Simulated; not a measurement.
# The stack of 1T-BiSeCl under alpha-In2Se3 ferroelectric layer, shifted by two thirds of the diagonal between two gates

Aim: screening and gap of the neutral stack of 1T-BiSeCl under alpha-In2Se3 ferroelectric layer, shifted by two thirds of the diagonal between oppositely charged gates.

Method: plane-wave DFT, PBEsol-D3(BJ), built-in PAW, in the first sound run; inputs show where later runs differ.

## (1) The starting structure

The cell holds 8 atoms: 1 Cl, 1 Bi, 4 Se and 2 In. Cell: a = 4.122 Å, b = 4.122 Å, c = 57.039 Å, α = 90.0°, β = 90.0°, γ = 120.0°. Regions: layer 1: 1T-BiSeCl, 3 atoms (1 Cl, 1 Bi and 1 Se); layer 2: alpha-In2Se3 ferroelectric layer, 5 atoms (3 Se and 2 In). Vacuum lies along c.

## (2) Relaxing the slab

The starting cell is a guess, so the in-plane lattice and the atoms are relaxed first, with the slab cut off from its images along the normal.

File input.yaml:

```yaml
crystal:
  lattice:
    - [4.12175, 0.0, 0.0]
    - [-2.060875, 3.569540208, 0.0]
    - [0.0, 0.0, 57.039337515]
  atoms:
    - { symbol: Cl, position: [0.6666666667, 0.3333333333, 0.3856987293] }
    - { symbol: Bi, position: [0.0, 0.0, 0.4094776415] }
    - { symbol: Se, position: [0.3333333333, 0.6666666667, 0.436464188] }
    - { symbol: Se, position: [0.6666666667, 0.3333333333, 0.4908126453] }
    - { symbol: In, position: [0.0, 0.0, 0.5150056277] }
    - { symbol: Se, position: [0.0, 0.0, 0.56093884] }
    - { symbol: In, position: [0.3333333333, 0.6666666667, 0.5923865701] }
    - { symbol: Se, position: [0.6666666667, 0.3333333333, 0.6143012707] }
  periodic: [true, true, false]
kpoints:
  mp_grid: { grid: [12, 12, 1] }
hamiltonian:
  xc: pbesol
  dispersion: d3bj
scf:
  occupations: { method: fermi_dirac, width: 0.05 }
  convergence: { dr2_threshold: 1.0e-09 }
relax:
  f_tol: 0.004
  max_steps: 90
  cell: {}
output:
  write_potential: true
  write_density: true
  volumetric_format: npy
```

On the command line:

```sh
dft run input.yaml --threads 4 --pin off --max-ram 12288MiB --backend cpu --events-out ev --progress --plain --runs-dir out
```

Numbers of over 12 decimals in the logs are rounded to 6 here.

What it wrote:

```text
Warning: relax.cell: scf.convergence.dr2_threshold = 1e-9 eV is looser than the 1.50712756468e-10 eV advised for a relaxation that steers and ends on the stress (1e-10 eV for each atom of the cell: 8, times the square of relax.cell.stress_2d_tol = 0.05 N/m over 23.0 Å (the atoms' height at the walk's start and 5 Å past either face), 2.170e-2 GPa, over a crystal's default 0.05). What an SCF threshold leaves in a stress goes as its square root, and in the free energy as the threshold itself, and one threshold admits the most on a small cell: [figures from the program's tests cut] Set scf.convergence.dr2_threshold to 1.50712756468e-10 eV or tighter. [rest of the remark cut]
Engine: dft, aarch64-unknown-linux-gnu
Pseudopotentials: kind: paw
Pseudopotential: Cl, paw, valence charge 7, recommended cutoff 420 eV (normal), Cl.paw
Pseudopotential: Bi, paw, valence charge 15, recommended cutoff 420 eV (normal), Bi.paw
Pseudopotential: Se, paw, valence charge 16, recommended cutoff 420 eV (normal), Se.paw
Pseudopotential: In, paw, valence charge 13, recommended cutoff 420 eV (normal), In.paw
Functional definition: PBEsol
  exchange = pbesol_x
  correlation = pbesol_c
Crystal: 8 atoms, lattice volume = 839.206 Å³
Basis set: ecut = 420 eV, 16211 PW (Γ), exchange–correlation on 60×60×768 points (8 copies of the dense FFT grid, shifted against one another)
Bands: 68, of which v1, the nominal top of the filled ones, is band 56 counted from 1 (55 counted from 0)
Symmetry: 6 space group operations
Space group: P3m1 (ITA 156), of the structure as read, at distance tolerance 9.4e-5 Å
k-points: 19 of 144 (time reversal used)
Non-local potential: Cl, projectors of the file, l = 0: 2, l = 1: 2, l = 2: 2
Non-local potential: Bi, projectors of the file, l = 0: 2, l = 1: 2, l = 2: 2, l = 3: 2
Non-local potential: Se, projectors of the file, l = 0: 2, l = 1: 2, l = 2: 3, l = 3: 1
Non-local potential: In, projectors of the file, l = 0: 2, l = 1: 2, l = 2: 2, l = 3: 2
PAW form: soft (Blöchl's): semilocal exchange-correlation on the pseudo side does not see the compensation charge
PAW frozen core: Cl, regenerated for the run's functional, and the local potential with it (the file was generated under x = pbe(κ = 0.804, μ = 0.219515), c = pbe(β = 0.066725))
PAW frozen core: Bi, regenerated for the run's functional, and the local potential with it (the file was generated under x = pbe(κ = 0.804, μ = 0.219515), c = pbe(β = 0.066725))
PAW frozen core: Se, regenerated for the run's functional, and the local potential with it (the file was generated under x = pbe(κ = 0.804, μ = 0.219515), c = pbe(β = 0.066725))
PAW frozen core: In, regenerated for the run's functional, and the local potential with it (the file was generated under x = pbe(κ = 0.804, μ = 0.219515), c = pbe(β = 0.066725))
PAW one-centre angular grid: Cl, 110 points (default); XC on 64 Gauss nodes
PAW one-centre angular grid: Bi, 590 points (default); XC on 64 Gauss nodes
PAW one-centre angular grid: Se, 590 points (default); XC on 64 Gauss nodes
PAW one-centre angular grid: In, 590 points (default); XC on 64 Gauss nodes
Initial density: superposition of atomic densities (neutral atoms: chi_scale 0, normalization atom), corrected by the library's trained network
Initial wavefunctions: pseudopotential atomic-orbital guess
Functional: x = pbesol(κ = 0.804, μ = 0.123457), c = pbesol(β = 0.046)
SCF iter   1: F=—  HF=-46056.218543 eV  |F-HF|=—  |Δ(HF+E_count)|=         —  Δρ=1.83e-3  dr2=8.11e-2  ethr=1.77e-3  ⟨swp⟩=14.5  Hψ=7432  notcnv=0  defer=19
preconditioner: auto → LDOS  [insulator: Δε(μ)=0.359 eV  Ē_g=12.352 eV  σ=0.050 eV  W_gap=0.88  n_scr=124 (ndim 8)  ℏωp=10.1 eV  f_vac=0.715  D(μ)=0.06/eV (n_scr^D=2)  ε∞_Penn≈1.7  β→1.0]
SCF iter   2: F=—  HF=-46056.286933 eV  |F-HF|=—  |Δ(HF+E_count)|=   6.84e-2  Δρ=3.07e-3  dr2=6.58e-1  ethr=7.24e-5  ⟨swp⟩=4.2  Hψ=3368  notcnv=0  defer=97
SCF iter   3: F=—  HF=-46056.252875 eV  |F-HF|=—  |Δ(HF+E_count)|=   3.41e-2  Δρ=2.25e-3  dr2=4.59e-1  ethr=7.24e-5  ⟨swp⟩=4.4  Hψ=2858  notcnv=0  defer=97
SCF iter   4: F=—  HF=-46056.207352 eV  |F-HF|=—  |Δ(HF+E_count)|=   4.55e-2  Δρ=6.06e-4  dr2=2.95e-2  ethr=7.24e-5  ⟨swp⟩=3.4  Hψ=2262  notcnv=0  defer=102
SCF iter   5: F=—  HF=-46056.204477 eV  |F-HF|=—  |Δ(HF+E_count)|=   2.87e-3  Δρ=1.48e-4  dr2=1.04e-3  ethr=2.64e-5  ⟨swp⟩=2.0  Hψ=1834  notcnv=0  defer=102
SCF iter   6: F=—  HF=-46056.204350 eV  |F-HF|=—  |Δ(HF+E_count)|=   1.27e-4  Δρ=4.32e-5  dr2=2.48e-5  ethr=9.30e-7  ⟨swp⟩=2.9  Hψ=1916  notcnv=0  defer=102
SCF iter   7: F=—  HF=-46056.204363 eV  |F-HF|=—  |Δ(HF+E_count)|=   1.23e-5  Δρ=1.83e-5  dr2=1.17e-5  ethr=2.22e-8  ⟨swp⟩=3.4  Hψ=2597  notcnv=0  defer=102
SCF iter   8: F=—  HF=-46056.204361 eV  |F-HF|=—  |Δ(HF+E_count)|=   1.78e-6  Δρ=5.53e-6  dr2=6.42e-7  ethr=1.04e-8  ⟨swp⟩=2.5  Hψ=1912  notcnv=0  defer=102
SCF iter   9: F=—  HF=-46056.204549 eV  |F-HF|=—  |Δ(HF+E_count)|=   1.89e-4  Δρ=2.81e-6  dr2=2.32e-7  ethr=5.73e-10  ⟨swp⟩=3.7  Hψ=2896  notcnv=0  defer=103
SCF iter  10: F=—  HF=-46056.204549 eV  |F-HF|=—  |Δ(HF+E_count)|=   3.33e-9  Δρ=9.98e-7  dr2=9.51e-9  ethr=2.07e-10  ⟨swp⟩=2.7  Hψ=1573  notcnv=0  defer=103
SCF iter  11: F=-46056.204549 eV  HF=-46056.204549 eV  |F-HF|=4.83e-9  |Δ(HF+E_count)|=   1.83e-8  Δρ=3.07e-7  dr2=6.68e-10  ethr=1.00e-12  ⟨swp⟩=9.9  Hψ=10666  notcnv=0
SCF 1 converged in 11 iterations: F = -46056.204549 eV  dr2 = 6.68e-10
  greatest PAW one-centre occupation: 1.000 electrons in one spin orbital (limit 2), on the Se atom at site 2 (counted from 0), in its partial waves of l = 2
relax step   1: F+E_penalty+E_count = -46056.20454949 eV  Δ(F+E_penalty+E_count) = +0.000e0 eV  max|allowed force component| = 1.400e0 eV/Å  Δτ_max = 0.0000 Å  P = -3.316 N/m  Ω = 839.206 Å³  fix = [c, alpha, beta]  reactions: c +0.000 N/m  (11 SCF iters, accepted)
Crystal: 8 atoms, lattice volume = 826.151 Å³
Basis set: ecut = 420 eV, 16067 PW (Γ), exchange–correlation on 60×60×768 points (8 copies of the dense FFT grid, shifted against one another)
Initial density: handed on by an earlier stage of this run
Initial wavefunctions: those handed on with the density
iter 1 solved again at ethr=6.62e-4 eV; its pass at ethr=3.10e-3 eV (dr2=7.42e-1 eV) is discarded
SCF iter   1: F=—  HF=-46056.774277 eV  |F-HF|=—  |Δ(HF+E_count)|=         —  Δρ=3.54e-3  dr2=7.44e-1  ethr=6.62e-4  ⟨swp⟩=3.8  Hψ=6992  notcnv=0  defer=1
[...]
relax step   5: F+E_penalty+E_count = -46056.86264874 eV  Δ(F+E_penalty+E_count) = -5.205e-3 eV  max|allowed force component| = 9.996e-2 eV/Å  Δτ_max = 0.1405 Å  P = +0.447 N/m  Ω = 789.317 Å³  energy of the carried Pulay correction = +2.032e-3 eV  fix = [c, alpha, beta]  reactions: c +0.000 N/m  (14 SCF iters, accepted)
[...]
relax step   6: F+E_penalty+E_count = -46056.86512352 eV  Δ(F+E_penalty+E_count) = -2.475e-3 eV  max|allowed force component| = 1.775e-2 eV/Å  Δτ_max = 0.0425 Å  P = +0.033 N/m  Ω = 789.743 Å³  energy of the carried Pulay correction = +2.014e-3 eV  fix = [c, alpha, beta]  reactions: c +0.000 N/m  (11 SCF iters, accepted)
[...]
relax step   7: F+E_penalty+E_count = -46056.86516081 eV  Δ(F+E_penalty+E_count) = -3.728e-5 eV  max|allowed force component| = 4.563e-3 eV/Å  Δτ_max = 0.0072 Å  P = +0.024 N/m  Ω = 789.725 Å³  energy of the carried Pulay correction = +2.015e-3 eV  fix = [c, alpha, beta]  reactions: c +0.000 N/m  (9 SCF iters, accepted)
[...]
relax step   8: F+E_penalty+E_count = -46056.86515481 eV  Δ(F+E_penalty+E_count) = +5.997e-6 eV  max|allowed force component| = 2.424e-3 eV/Å  Δτ_max = 0.0015 Å  P = -0.001 N/m  Ω = 790.041 Å³  energy of the carried Pulay correction = +2.001e-3 eV  fix = [c, alpha, beta]  reactions: c -0.000 N/m  (8 SCF iters, accepted)
Basis set: ecut = 420 eV, 15539 PW (Γ), exchange–correlation on 54×54×768 points (8 copies of the dense FFT grid, shifted against one another)
Initial wavefunctions: pseudopotential atomic-orbital guess (no wavefunctions were taken with the density)
iter 1 solved again at ethr=6.59e-7 eV; its pass at ethr=3.10e-3 eV (dr2=7.39e-4 eV) is discarded
SCF iter   1: F=—  HF=-46056.862915 eV  |F-HF|=—  |Δ(HF+E_count)|=         —  Δρ=3.67e-5  dr2=1.90e-6  ethr=6.59e-7  ⟨swp⟩=5.7  Hψ=12904  notcnv=0
preconditioner: auto → Resta (q_TF=auto, 1.970 Å⁻¹)  ε∞=1.7  [insulator: Δε(μ)=0.546 eV  Ē_g=12.591 eV  σ=0.050 eV  W_gap=0.98  n_scr=112 (ndim 8)  ℏωp=10.4 eV  f_vac=0.723  D(μ)=0.01/eV (n_scr^D=0)  ε∞_Penn≈1.7  vacuum switching on, ρ_ref=1.1e-2 e/Å³]
SCF iter   2: F=—  HF=-46056.863117 eV  |F-HF|=—  |Δ(HF+E_count)|=   2.02e-4  Δρ=1.74e-5  dr2=4.67e-7  ethr=1.70e-9  ⟨swp⟩=4.9  Hψ=3635  notcnv=0
SCF iter   3: F=—  HF=-46056.863117 eV  |F-HF|=—  |Δ(HF+E_count)|=   4.40e-7  Δρ=4.97e-6  dr2=8.05e-7  ethr=4.17e-10  ⟨swp⟩=3.3  Hψ=2177  notcnv=0
SCF iter   4: F=—  HF=-46056.863117 eV  |F-HF|=—  |Δ(HF+E_count)|=   2.46e-8  Δρ=3.51e-6  dr2=9.95e-7  ethr=4.17e-10  ⟨swp⟩=2.2  Hψ=1521  notcnv=0
SCF iter   5: F=—  HF=-46056.863117 eV  |F-HF|=—  |Δ(HF+E_count)|=   5.76e-8  Δρ=1.73e-6  dr2=1.35e-7  ethr=4.17e-10  ⟨swp⟩=1.3  Hψ=1365  notcnv=0
SCF iter   6: F=—  HF=-46056.863117 eV  |F-HF|=—  |Δ(HF+E_count)|=   8.11e-9  Δρ=6.30e-7  dr2=1.44e-8  ethr=1.21e-10  ⟨swp⟩=2.6  Hψ=1738  notcnv=0
SCF iter   7: F=-46056.863117 eV  HF=-46056.863117 eV  |F-HF|=3.06e-10  |Δ(HF+E_count)|=  1.16e-10  Δρ=2.73e-7  dr2=5.66e-10  ethr=1.00e-12  ⟨swp⟩=15.2  Hψ=11522  notcnv=0
SCF 9 converged in 7 iterations: F = -46056.863117 eV  dr2 = 5.66e-10
relax step   9: F+E_penalty+E_count = -46056.86311706 eV  Δ(F+E_penalty+E_count) = +2.038e-3 eV  max|allowed force component| = 2.377e-3 eV/Å  Δτ_max = 0.0000 Å  P = -0.002 N/m  Ω = 790.041 Å³  fix = [c, alpha, beta]  reactions: c -0.000 N/m  stress off target by 1.83e-3 N/m on what of the cell is left free  SCF on the basis re-selected at this cell (its energy is not comparable with the rows above)  (7 SCF iters)
basis re-selected at this cell: Δ(F+E_penalty+E_count) = +2.038e-3 eV, ΔP = -0.000 N/m vs the last step (what re-selecting the basis moved, of the pressure what is left beyond the Pulay correction that the steps carried, after the strain that the cell walked since its last selection, with what the two solves' SCF thresholds leave and, on support functions, any second-order correction that the steps lacked; it is no measure of the basis error at this ecutwfc). The dense FFT grid was sized anew with the basis: this SCF ran on 27×27×384 points, the steps before it on 30×30×384, so part of this shift can come from that change (see relax.cell in the input reference). [rest of the remark cut]
WARN: The output density's exchange-correlation potential varies sharply where the density is thin. Do not read a vacuum level from v_tot or v_xc, or from such a field of the output density. On a cell that repeats whose density bears no net charge and no dipole along the vacuum's axis use v_es (v_loc + v_h of the components); under efield.dipole_correction with no amplitude use v_es + v_field, which holds any externa [...]
SCF converged after 7 iterations
Free energy (F): -46056.863117 eV
Harris-Foulkes:  -46056.863117 eV  (|F-HF|=3.06e-10)
Internal energy: -46056.862966 eV  (E = F + TS)
E sigma→0 (E₀):  -46056.863042 eV
Entropy (-TS):   -0.000151 eV (-0.019 meV/atom)
Fermi energy:    -5.663827 eV
--- Per-component energies (eV) ---
  E_band       = -3313.634595
  E_kinetic    = 1424.883842
  E_local      = -795559.148196  (includes V_loc(G=0)·N_el)
  E_nonlocal   = -1038.828691
  E_hartree    = 396369.722462
  E_xc         = -1096.638129
  E_vxc        = -857.645908  (∫ρ·V_xc dr)
  E_paw        = -26792.701783  (= ΣΔE_a)
  E_vpaw       = -22.330951  (= ΣTr[D̂ρ^β])
  E_aug_tail   = -0.002712  (compensation charges beyond the density's cutoff)
  E_ewald      = 380633.305612
  E_disp       = -2.129163  (pairwise vdW)
  E_core_change = 4.673791  (= ΣΔE_core)
  E_smearing   = -0.000151  (= −TS)
  E_closure    = 0.000000  (closes the sum)
  Σ components = -46056.863117   (vs F -46056.863117, Δ=0.00e0)
--- Forces (eV/Å), atoms counted from 1 ---
  atom   1  Cl    -0.00000000     0.00000000    -0.00057556
  atom   2  Bi     0.00000000    -0.00000000     0.00058680
  atom   3  Se     0.00000000    -0.00000000     0.00058258
  atom   4  Se     0.00000000    -0.00000000    -0.00112315
  atom   5  In    -0.00000000     0.00000000    -0.00237677
  atom   6  Se     0.00000000    -0.00000000     0.00196906
  atom   7  In    -0.00000000     0.00000000     0.00171362
  atom   8  Se    -0.00000000     0.00000000    -0.00077614
  max |Σ_I F_I| component: 4.46e-7 eV/Å
--- 2D stress c σ (N/m, compression-positive) ---
       -0.001832       0.000000       0.000000
        0.000000      -0.001832       0.000000
        0.000000       0.000000      -0.000000
  P = ½ c Tr σ = -0.0018 N/m
--- Band table (eV; the first three rows and the last of 19) ---
  k-point 0: bands = [... 52 lower, -6.4373, -6.4373, -6.0750, -6.0750, -5.4577, -4.6052, -3.9296, -3.9296, ... 8 higher]
  k-point 1: bands = [... 52 lower, -6.6592, -6.6105, -6.3359, -6.0238, -5.0731, -4.5650, -3.8325, -3.8228, ... 8 higher]
  k-point 2: bands = [... 52 lower, -6.9461, -6.8389, -6.7071, -6.0036, -4.7256, -4.0693, -3.6531, -3.5758, ... 8 higher]
  k-point 18: bands = [... 52 lower, -8.0795, -7.8143, -7.4658, -6.3852, -3.8441, -3.6462, -3.6407, -3.0755, ... 8 higher]
  the weakly bound empty levels are not read free of the cell's end (no_gap_told)
--- Relaxed structure (8 steps of the walk, 8 accepted, 1 SCFs on fresh bases) ---
  F+E_penalty+E_count = -46056.86311706 eV   max|allowed force component| = 2.377e-3 eV/Å   (the final SCF, on the basis selected at the relaxed cell)
  cell:  # Å, volume = 790.0413 Å³
    - [3.999193, 0.0, 0]
    - [-1.999596, 3.463403, 0]
    - [0, 0, 57.039337515]
  atoms:
    - { symbol: Cl, position: [0.666667, 0.333333, 0.387075] }
    - { symbol: Bi, position: [-3.238150488543893e-17, -1.8503717076816672e-17, 0.417440] }
    - { symbol: Se, position: [0.333333, 0.666667, 0.445650] }
    - { symbol: Se, position: [0.666667, 0.333333, 0.491022] }
    - { symbol: In, position: [-3.238150488543893e-17, -1.8503717076816675e-17, 0.512902] }
    - { symbol: Se, position: [-3.238150488543893e-17, -1.8503717076816675e-17, 0.556736] }
    - { symbol: In, position: [0.333333, 0.666667, 0.585541] }
    - { symbol: Se, position: [0.666667, 0.333333, 0.608719] }
```

Elapsed: 5.8 min, on 4 threads of Arm Neoverse V1, shared host; peak memory 2 GiB; 23 min of CPU time.

The steps of the relaxation:

| step | energy less that of the first step (eV) | largest force component (eV/Å) | volume (Å³) |
| --- | --- | --- | --- |
| 1 | 0.0000 | 1.3999 | 839.21 |
| 2 | -0.4666 | 0.4367 | 826.15 |
| 3 | -0.5965 | 0.3925 | 799.40 |
| 4 | -0.6529 | 0.1320 | 785.23 |
| 5 | -0.6581 | 0.1000 | 789.32 |
| 6 | -0.6606 | 0.0177 | 789.74 |
| 7 | -0.6606 | 0.0046 | 789.72 |
| 8 | -0.6606 | 0.0024 | 790.04 |
| 9* | -0.6586 | 0.0024 | 790.04 |

Relaxation steps marked * repeat the geometry before them on a plane-wave basis chosen anew for their cell, so energy and pressure can jump there.

Forces are held to the 6 operations that the run works with; a distortion that breaks them can't arise in this run.

| cell as run | before | after | change |
| --- | --- | --- | --- |
| a (Å) | 4.122 | 3.999 | -3.0 % |
| b (Å) | 4.122 | 3.999 | -3.0 % |

The atoms that moved most (Å, along periodic axes as changes of fractional coordinates times the final cell, across vacuum about the mean position):

| atom | dx | dy | dz | length |
| --- | --- | --- | --- | --- |
| Se3 | 0.000 | 0.000 | 0.524 | 0.524 |
| Bi2 | 0.000 | 0.000 | 0.454 | 0.454 |
| In7 | 0.000 | 0.000 | -0.390 | 0.390 |
| Se8 | 0.000 | 0.000 | -0.318 | 0.318 |
| Se6 | 0.000 | 0.000 | -0.240 | 0.240 |
| In5 | 0.000 | 0.000 | -0.120 | 0.120 |
| Cl1 | 0.000 | 0.000 | 0.078 | 0.078 |
| Se4 | 0.000 | 0.000 | 0.012 | 0.012 |

This step gave:

```
energy at zero smearing : -46056.8630 eV
```

The lattice constant a goes from 4.122 to 3.999 Å.

(Continued in part 2 of 3.)

[Logs are printed without paths, hosts, clocks, repeated set-up lines and the standing remarks that a program may print on its own settings, such as how far it seeks lower states.]

[Hosts, paths, dates, database ids (printed as entryN), source tags and the programs' standing remarks are cut or masked in the printed files.]

[Maps of the electrostatic potential energy from the program leave out the sawtooth potential of an applied field or a dipole correction, so their vacuum need not be flat; planar profiles and work functions include it.]
